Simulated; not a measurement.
# One crystal, many levels of theory: SnSe2 (1T monolayer)

Wanted: a ladder of band gaps for SnSe2 (1T monolayer), cheapest first.

Main program and level: unnamed code; density functionals, hybrids and G0W0, plane waves, PAW.

## Step 1: Set-up

The cell holds 3 atoms: 1 Sn and 2 Se. Its edges and angles: a = 3.829 Å, b = 3.829 Å, c = 29.600 Å, α = 90.0°, β = 90.0°, γ = 120.0°. It derives from Se2Sn1. Vacuum lies along c.

The structure was relaxed with PBE-D3(BJ). At the settings of the band run the largest force is still 0.08 eV/Å. The runs that relaxed it are not among those shown. The Coulomb interaction is cut off across the vacuum.

## Step 2: PBE on the 6×6×1 mesh

The cheap functional maps the bands first; the places of the edges decide which points the dearer methods must see.

This step: DFT, PBE, plane waves, PAW; PAW set soft_1.

Input file input.yaml:

```yaml
crystal:
  lattice:
    - [3.8291208145, 0.0, 0.0]
    - [-1.9145604073, 3.3161158995, 0.0]
    - [0.0, 0.0, 29.6]
  atoms:
    - { symbol: Sn, position: [0.0, 0.0, 0.5] }
    - { symbol: Se, position: [0.3333333333, 0.6666666667, 0.5539893705] }
    - { symbol: Se, position: [0.6666666667, 0.3333333333, 0.4460106295] }
  periodic: [true, true, false]
kpoints:
  mp_grid: { grid: [6, 6, 1] }
  band_path:
    path:
      - [0, 0, 0]
      - [0.5, 0, 0]
      - [0.3333333333333, 0.3333333333333, 0]
      - [0, 0, 0]
    npoints: 10
hamiltonian:
  xc: pbe
  pseudopotentials: { kind: paw, paw: { folder: soft_1 } }
scf:
  occupations: { method: fermi_dirac, width: 0.02 }
  n_extra_bands: 5
output:
  eigenvalues: true
  forces: true
  stress: true
  write_density: true
  write_potential: true
  elf: true
  volumetric_format: npy
```

Command:

```sh
dft run input.yaml --threads 3 --pin off --max-ram 92160MiB --backend cuda --events-out ev --progress --plain --runs-dir out --devices 1 --max-vram 13GiB
```

Numbers of over 12 decimals in the logs are rounded to 6 here.

Output:

```text
scf.n_extra_bands = 5 over 23 filled bands (N_el = 46.0): the run solves 28 bands
GPUs: using 1 of 1 available (devices: 1).
Engine: dft, x86_64-unknown-linux-gnu
Pseudopotentials: kind: paw
Pseudopotential: Sn, paw, valence charge 14, recommended cutoff 420 eV (normal), soft_1/Sn.paw
Pseudopotential: Se, paw, valence charge 16, recommended cutoff 420 eV (normal), soft_1/Se.paw
Functional definition: PBE
  parameter kappa = 0.804
  parameter beta = 0.066725
  exchange = pbe_x(kappa = kappa, mu = beta*pi^2/3)
  correlation = pbe_c(beta = beta)
device memory: the entry about to start is reckoned to put 4.1 GiB on a device that reports 29.1 GiB free (of which the cap on the GPU budget leaves the run 13.0 GiB)
GPU FFT provider: cuFFT
GPU libraries: cuBLAS 13.8.2, cuFFT 12.4.0, cuSOLVER 12.3.4
Crystal: 3 atoms, lattice volume = 375.855 Å³
Basis set: ecut = 420 eV, 7323 PW (Γ), exchange–correlation on 54×54×400 points (8 copies of the dense FFT grid, shifted against one another)
Bands: 28, of which v1, the nominal top of the filled ones, is band 23 counted from 1 (22 counted from 0)
Symmetry: 12 space group operations
Space group: P-3m1 (ITA 164), of the structure as read, at distance tolerance 7.2e-5 Å
k-points: 7 of 36
Non-local potential: Sn, projectors of the file, l = 0: 2, l = 1: 2, l = 2: 2, l = 3: 1
Non-local potential: Se, projectors of the file, l = 0: 2, l = 1: 2, l = 2: 3, l = 3: 1
PAW form: soft (Blöchl's): semilocal exchange-correlation on the pseudo side does not see the compensation charge
PAW one-centre angular grid: Sn, 590 points (default); XC on 64 Gauss nodes
PAW one-centre angular grid: Se, 590 points (default); XC on 64 Gauss nodes
Initial density: superposition of atomic densities (neutral atoms: chi_scale 0, normalization atom)
Initial wavefunctions: pseudopotential atomic-orbital guess
GPU buffer pool allocated for 145800 grid points (all kernels)
GPU transforms: local potential and band sums: pruned to the plane-wave sphere, on 25×25×200
Functional: x = pbe(κ = 0.804, μ = 0.219515), c = pbe(β = 0.066725)
iter 1 solved again at ethr=2.27e-3 eV; its pass at ethr=3.10e-3 eV (dr2=1.04e0 eV) is discarded
SCF iter   1: F=—  HF=-16963.746729 eV  |F-HF|=—  |Δ(HF+E_count)|=         —  Δρ=1.36e-2  dr2=1.05e0  ethr=2.27e-3  ⟨swp⟩=1.7  Hψ=1563  notcnv=0
preconditioner: auto → Resta (q_TF=auto, 1.922 Å⁻¹)  ε∞=1.4  [insulator: Δε(μ)=1.096 eV  Ē_g=15.573 eV  σ=0.020 eV  W_gap=1.00  n_scr=36 (ndim 8)  ℏωp=9.8 eV  f_vac=0.763  D(μ)=0.00/eV (n_scr^D=0)  ε∞_Penn≈1.4  vacuum switching on, ρ_ref=1.8e-2 e/Å³]
SCF iter   2: F=—  HF=-16963.485939 eV  |F-HF|=—  |Δ(HF+E_count)|=   2.61e-1  Δρ=5.91e-3  dr2=1.56e-1  ethr=2.27e-3  ⟨swp⟩=4.0  Hψ=367  notcnv=0
SCF iter   3: F=—  HF=-16963.467259 eV  |F-HF|=—  |Δ(HF+E_count)|=   1.87e-2  Δρ=3.15e-3  dr2=3.95e-2  ethr=3.40e-4  ⟨swp⟩=3.7  Hψ=405  notcnv=0  defer=6
SCF iter   4: F=—  HF=-16963.463770 eV  |F-HF|=—  |Δ(HF+E_count)|=   3.49e-3  Δρ=9.32e-4  dr2=2.67e-3  ethr=8.60e-5  ⟨swp⟩=3.0  Hψ=306  notcnv=0  defer=6
SCF iter   5: F=—  HF=-16963.463994 eV  |F-HF|=—  |Δ(HF+E_count)|=   2.24e-4  Δρ=1.48e-4  dr2=9.64e-5  ethr=5.80e-6  ⟨swp⟩=3.0  Hψ=332  notcnv=0  defer=6
SCF iter   6: F=—  HF=-16963.464114 eV  |F-HF|=—  |Δ(HF+E_count)|=   1.20e-4  Δρ=4.74e-5  dr2=5.73e-6  ethr=2.10e-7  ⟨swp⟩=3.6  Hψ=382  notcnv=0  defer=6
SCF iter   7: F=—  HF=-16963.464118 eV  |F-HF|=—  |Δ(HF+E_count)|=   4.16e-6  Δρ=1.20e-5  dr2=2.72e-7  ethr=1.24e-8  ⟨swp⟩=3.6  Hψ=355  notcnv=0  defer=6
SCF iter   8: F=-16963.464118 eV  HF=-16963.464118 eV  |F-HF|=3.54e-9  |Δ(HF+E_count)|=   2.92e-7  Δρ=1.34e-6  dr2=7.17e-9  ethr=2.17e-10  ⟨swp⟩=22.1  Hψ=2030  notcnv=0
SCF 1 converged in 8 iterations: F = -16963.464118 eV  dr2 = 7.17e-9
[...]
device memory: the entry about to start is reckoned to put 2.9 GiB on a device that reports 29.3 GiB free (of which the cap on the GPU budget leaves the run 13.0 GiB)
NSCF: frozen V_eff on 31 k-points
SCF converged after 8 iterations
Free energy (F): -16963.464118 eV
Harris-Foulkes:  -16963.464118 eV  (|F-HF|=3.54e-9)
Internal energy: -16963.464118 eV  (E = F + TS)
E sigma→0 (E₀):  -16963.464118 eV
Fermi energy:    -5.580858 eV
--- Per-component energies (eV) ---
  E_band       = -1498.822582
  E_kinetic    = 389.212811
  E_local      = -93398.014777  (includes V_loc(G=0)·N_el)
  E_nonlocal   = -563.661724
  E_hartree    = 46518.269644
  E_xc         = -295.030920
  E_vxc        = -259.745403  (∫ρ·V_xc dr)
  E_paw        = -8631.800614  (= ΣΔE_a)
  E_vpaw       = -703.163357  (= ΣTr[D̂ρ^β])
  E_aug_tail   = -0.000466  (compensation charges beyond the density's cutoff)
  E_ewald      = 39017.561927
  E_smearing   = -0.000000  (= −TS)
  E_closure    = 0.000000  (closes the sum)
  Σ components = -16963.464118   (vs F -16963.464118, Δ=0.00e0)
--- Forces (eV/Å), atoms counted from 1 ---
  atom   1  Sn     0.00000000     0.00000000     0.00000000
  atom   2  Se    -0.00000000    -0.00000000     0.08050201
  atom   3  Se     0.00000000     0.00000000    -0.08050201
  max |Σ_I F_I| component: 1.16e-18 eV/Å
--- 2D stress c σ (N/m, compression-positive) ---
        0.984532       0.000000       0.000000
        0.000000       0.984532       0.000000
        0.000000       0.000000       0.000000
  P = ½ c Tr σ = 0.9845 N/m
--- Band table (eV; the first three rows and the last of 7) ---
  k-point 0: bands = [... 19 lower, -6.4301, -6.4301, -6.0430, -6.0430, -4.3816, -2.8576, -1.3477, -1.3477, ... 1 higher]
  k-point 1: bands = [... 19 lower, -7.2254, -7.0877, -6.9372, -5.9808, -3.7341, -2.1119, -1.0361 (-1.0361°), -0.8101, ... 1 higher]
  k-point 2: bands = [... 19 lower, -8.2313, -7.8639, -6.7285, -6.1902, -4.6768, -1.7999, -0.5927, -0.2720, ... 1 higher]
  k-point 6: bands = [... 19 lower, -9.6012, -9.2336, -6.8415, -6.8415, -4.1753, -0.7480, -0.7480, 0.6121, ... 1 higher]
  ° read free of the cell's end (the report's vacuum.weakly_bound_levels)
```

Elapsed: 16 s, on 1 × NVIDIA H100 80GB HBM3 (shared by 6 runs) with 3 threads of AMD EPYC 7R13 (Zen 3), shared host; peak memory 1 GiB; 23 s of CPU time.

This step gave:

```
filled bands                    : 23
gap                             : 0.7749 eV
valence top at                  : k = (0.100, 0.000, 0.000)
conduction bottom at            : M
least direct gap                : 1.118 eV
cell height                     : 29.60 Å
thickness between outer atoms   : 3.196 Å
ionisation potential (top face) : 5.970 eV
electron affinity (top face)    : 5.195 eV
```

The gap is indirect, with the least direct gap 0.34 eV higher.

## Step 3: PBE+SOC on the 6×6×1 mesh

The many-body steps leave out spin-orbit coupling, so its effect is taken from a two-component run, with twice the bands.

This step: DFT, PBE with spin-orbit coupling, plane waves, PAW; PAW set soft_1.

Input file input.yaml:

```yaml
crystal:
  lattice:
    - [3.8291208145, 0.0, 0.0]
    - [-1.9145604073, 3.3161158995, 0.0]
    - [0.0, 0.0, 29.6]
  atoms:
    - { symbol: Sn, position: [0.0, 0.0, 0.5] }
    - { symbol: Se, position: [0.3333333333, 0.6666666667, 0.5539893705] }
    - { symbol: Se, position: [0.6666666667, 0.3333333333, 0.4460106295] }
  periodic: [true, true, false]
kpoints:
  mp_grid: { grid: [6, 6, 1] }
  band_path:
    path:
      - [0.0, 0.0, 0.0]
      - [0.5, 0.0, 0.0]
      - [0.3333333333, 0.3333333333, 0.0]
      - [0.1, 0.0, 0.0]
    npoints: 1
hamiltonian:
  xc: pbe
  pseudopotentials: { kind: paw_fr, paw: { folder: soft_1 } }
scf:
  occupations: { method: fermi_dirac, width: 0.02 }
  n_extra_bands: 10
magnetization:
  noncollinear: true
  spin_orbit: true
output:
  eigenvalues: true
  forces: true
  stress: true
```

Output:

```text
[...]
GPUs: using 1 of 1 available (devices: 1).
[...]
non-collinear run that drives no moment, with spin-orbit: no starting moment large enough to seed its density (crystal.atoms[].spin), no starting occupations that ask for one, no magnetisation constraint and no magnetic field, so the semilocal B_xc is pinned to zero
[...]
GPU FFT provider: cuFFT
GPU libraries: cuBLAS 13.8.2, cuFFT 12.4.0, cuSOLVER 12.3.4
Crystal: 3 atoms, lattice volume = 375.855 Å³
Basis set: ecut = 420 eV, 7323 PW (Γ), exchange–correlation on 54×54×400 points (8 copies of the dense FFT grid, shifted against one another)
Bands: 56, of which v1, the nominal top of the filled ones, is band 46 counted from 1 (45 counted from 0)
Symmetry: 12 space group operations + 12 with time reversal
[...]
k-points: 7 of 36
[...]
--- Forces (eV/Å), atoms counted from 1 ---
  atom   1  Sn     0.00000000     0.00000000     0.00000000
  atom   2  Se    -0.00000000    -0.00000000     0.08572702
  atom   3  Se     0.00000000     0.00000000    -0.08572702
  max |Σ_I F_I| component: 1.16e-18 eV/Å
--- 2D stress c σ (N/m, compression-positive) ---
        1.010677       0.000000       0.000000
        0.000000       1.010677       0.000000
        0.000000       0.000000       0.000000
  P = ½ c Tr σ = 1.0107 N/m
--- Band table (eV; the first three rows and the last of 7) ---
  k-point 0: bands = [... 42 lower, -6.1878, -6.1878, -5.9064, -5.9064, -4.3650, -4.3650, -2.8976, -2.8976, ... 6 higher]
  k-point 1: bands = [... 42 lower, -6.9043, -6.9043, -5.9686, -5.9686, -3.7284, -3.7284, -2.1475, -2.1475, ... 6 higher]
  k-point 2: bands = [... 42 lower, -6.7518, -6.7518, -6.1680, -6.1680, -4.6658, -4.6658, -1.8191, -1.8191, ... 6 higher]
  k-point 6: bands = [... 42 lower, -6.8753, -6.8753, -6.8035, -6.8035, -4.1688, -4.1688, -0.8442, -0.8442, ... 6 higher]
  ° read free of the cell's end (the report's vacuum.weakly_bound_levels)
[key lines of the parts left out:]
SCF converged after 8 iterations
Magnetization: |M| = 0.0000 μB,  M = (+0.0000, +0.0000, +0.0000) μB
Free energy (F): -16965.937111 eV
Fermi energy:    -5.550246 eV
```

It took 9 s on 1 × NVIDIA H100 80GB HBM3 (shared by 6 runs) with 3 threads; peak memory 1.1 GiB.

This step gave:

- gap: 0.7295 eV
- valence top at: Γ
- conduction bottom at: M
- least direct gap: 1.104 eV
- cell height: 29.60 Å
- thickness between outer atoms: 3.196 Å
- ionisation potential (top face): 5.906 eV
- electron affinity (top face): 5.177 eV

The gap stands −0.05 eV against PBE.

## Step 4: HSE06 on the 6×6×1 mesh

HSE06 mixes in a quarter of exact exchange at short range. Exchange couples all pairs of k points, which makes a full band path dear, so levels are read on the mesh and at chosen points.

This step: DFT, HSE06, plane waves, PAW; PAW set soft_1.

input.yaml, the sections that differ from step 3:

```yaml
hamiltonian:
  xc: hse06
  pseudopotentials: { kind: paw, paw: { folder: soft_1 } }
scf:
  occupations: { method: fixed }
  n_extra_bands: 5
output:
  eigenvalues: true
  write_density: true
  write_potential: true
  elf: true
  volumetric_format: npy
# crystal, kpoints: as in step 3
# magnetization: removed
```

Output:

```text
[...]
GPUs: using 1 of 1 available (devices: 1).
[...]
davidson cushion auto → on  (no smearing: the cushion is to keep the highest requested band from converging to the state above it; pin scf.eigensolver.cushion to override)
[...]
GPU FFT provider: cuFFT
GPU libraries: cuBLAS 13.8.2, cuFFT 12.4.0, cuSOLVER 12.3.4
Crystal: 3 atoms, lattice volume = 375.855 Å³
Basis set: ecut = 420 eV, 7323 PW (Γ)
[...]
k-point 0: bands = [... 19 lower, -7.0386, -7.0386, -6.5900, -6.5900, -4.1762, -2.5915, -0.9887, -0.9887, ... 1 higher]
  k-point 1: bands = [... 19 lower, -7.8819, -7.7506, -7.5804, -6.5238, -3.5137, -1.8129, -0.6826, -0.3972, ... 1 higher]
  k-point 2: bands = [... 19 lower, -9.0069, -8.6013, -7.3795, -6.7545, -4.5356, -1.4827, -0.2800, 0.1908, ... 1 higher]
  k-point 6: bands = [... 19 lower, -10.4989, -10.1002, -7.4868, -7.4868, -3.9759, -0.3678, -0.3678, 1.1307, ... 1 higher]
  the weakly bound empty levels are not read free of the cell's end (exact_exchange)
[key lines of the parts left out:]
Free energy (F): -16970.581906 eV
Fermi energy:    -6.523780 eV
```

Wall time 36 s (1 × NVIDIA H100 80GB HBM3 (shared by 6 runs) with 3 threads); peak memory 1.5 GiB.

Numbers from this step:

| Property | Result |
| --- | --- |
| gap | 1.410 eV |
| valence top at | k = (0.100, 0.000, 0.000) |
| conduction bottom at | M |
| least direct gap | 1.788 eV |
| ionisation potential (top face) | 6.513 eV |
| electron affinity (top face) | 5.103 eV |

The gap stands +0.63 eV against PBE.

## Step 5: G0W0@PBE, 6×6×1 mesh, 499 empty bands, screening to 70 eV, PAW set soft_1 files

Now the one-shot GW correction: screening in the RPA, then the self-energy of the levels asked for. This step takes PAW set soft_1 files.

This step: G0W0 on PBE, plane waves, PAW; PAW set soft_1.

Input file input.yaml:

```yaml
crystal:
  lattice:
    - [3.8291208145, 0.0, 0.0]
    - [-1.9145604073, 3.3161158995, 0.0]
    - [0.0, 0.0, 29.6]
  atoms:
    - { symbol: Sn, position: [0.0, 0.0, 0.5] }
    - { symbol: Se, position: [0.3333333333, 0.6666666667, 0.5539893705] }
    - { symbol: Se, position: [0.6666666667, 0.3333333333, 0.4460106295] }
  periodic: [true, true, false]
kpoints:
  mp_grid: { grid: [6, 6, 1] }
hamiltonian:
  xc: pbe
  pseudopotentials: { kind: paw, paw: { folder: soft_1 } }
scf:
  occupations: { method: fixed }
  convergence: { dr2_threshold: 1.0e-10 }
gw:
  n_empty_bands: 499
  ecut_chi: 70.0
  qp_bands: [v2, c2]
  qp_kpoints: band_edges
  screening: { model: contour_deformation }
```

Output:

```text
GPUs: using 1 of 1 available (devices: 1).
[...]
GPU FFT provider: cuFFT
GPU libraries: cuBLAS 13.8.2, cuFFT 12.4.0, cuSOLVER 12.3.4
Crystal: 3 atoms, lattice volume = 375.855 Å³
Basis set: ecut = 420 eV, 7323 PW (Γ)
Bands: 28, of which v1, the nominal top of the filled ones, is band 23 counted from 1 (22 counted from 0)
[... 1 set-up line as in the run before ...]
[...]
k-points: 7 of 36
[...]
1    25     -2.1118    -7.7629    -3.6074   -11.8602  0.7675    -1.6127    -1.6219  root
[...]
6    22     -6.8415   -16.8288     2.0428   -14.2513  0.6925    -7.3918    -7.3763  root
     6    23     -6.8415   -16.8288     2.0428   -14.2513  0.6925    -7.3918    -7.3763  root
     6    24     -4.1754   -11.0837    -2.9958   -14.6533  0.7280    -3.5891    -3.6015  root
     6    25     -0.7480    -7.8996    -3.9316   -12.3685  0.7437    -0.1943    -0.2106  root
[key lines of the parts left out:]
SCF converged after 10 iterations
Free energy (F): -16963.464108 eV
Fermi energy:    -5.980859 eV
```

It took 54 s on 1 × NVIDIA H100 80GB HBM3 (shared by 6 runs) with 3 threads; peak memory 2 GiB; 81 s of CPU time.

Numbers from this step:

| Quantity | Value |
| --- | --- |
| bands summed | 522 |
| plane waves in the screening matrix | 527 |
| G0W0 gap on the mesh | 1.712 eV |
| k of the valence top | 0, 0.1667, 0 |
| k of the conduction bottom | 0, -0.5, 0 |
| starting gap on the mesh | 0.7858 eV |
| least direct G0W0 gap on the computed points | 2.073 eV |

The gap on the mesh goes from 0.79 eV to 1.71 eV, a correction of +0.93 eV. Between the two edge states, bare exchange in place of the xc potential would open the gap by 5.11 eV, and correlation takes back 4.19 eV.

## Step 6: All levels together

Times are wall times on 1 × NVIDIA H100 80GB HBM3 (shared by 6 runs) with 3 threads of AMD EPYC 7R13 (Zen 3), shared host, good to a factor of about two. G0W0 rows are gaps on the mesh, lowered by the amount that the mesh misses the start's edges, a rough step that assumes the same correction there, and left as they are where G0W0 moved an edge. Each GW time includes its own self-consistent start, and the row with a band path holds that path's cost.

```
   level   mesh  empty bands, cutoff  gap (eV)  least direct gap (eV)  time
     PBE  6×6×1                    -      0.77                   1.12  16 s
 PBE+SOC  6×6×1                    -      0.73                   1.10   9 s
   HSE06  6×6×1                    -      1.41                   1.79  36 s
G0W0@PBE  6×6×1           499, 70 eV      1.70                      -  54 s
```

## Step 7: Summary of results

```json
{
 "PBE": "0.77 eV",
 "PBE+SOC": "0.73 eV",
 "HSE06": "1.41 eV",
 "G0W0@PBE": "1.70 eV (522 bands)",
 "how G0W0 is read": "gap on the mesh, lowered by the amount that the mesh misses the start's edges, a rough step that assumes the same correction there",
 "known limits": "not at the basis limit; coarse mesh for a sheet; no spin-orbit coupling"
}
```

No functional comes within 0.25 eV of G0W0@PBE. Of the functionals, HSE06 lies nearest G0W0@PBE (−0.29 eV). Spin-orbit coupling changes the PBE gap by −0.05 eV; only rows marked SOC hold it. Bands and cutoff are finite, so the gap is not at the basis limit. The miss can reach some tenths of an eV and take either sign; the mesh is an error of its own. The mesh in the plane is coarse for a sheet; gap and any exciton binding can still move on denser ones.

[Paths, hosts, dates, memory and timing lines, banners, echoed tables and standing remarks are left out of the program output.]

[Logs are printed without paths, hosts, clocks, repeated set-up lines and the standing remarks that a program may print on its own settings, such as how far it seeks lower states.]

[Runs of the session that timed out or met a known fault of the program may be left out.]

[Cells called generated may have been cut or substituted from an entry of the Crystallography Open Database or the Materials Project.]

[Hosts, paths, dates, database ids (printed as entryN), source tags and the programs' standing remarks are cut or masked in the printed files.]
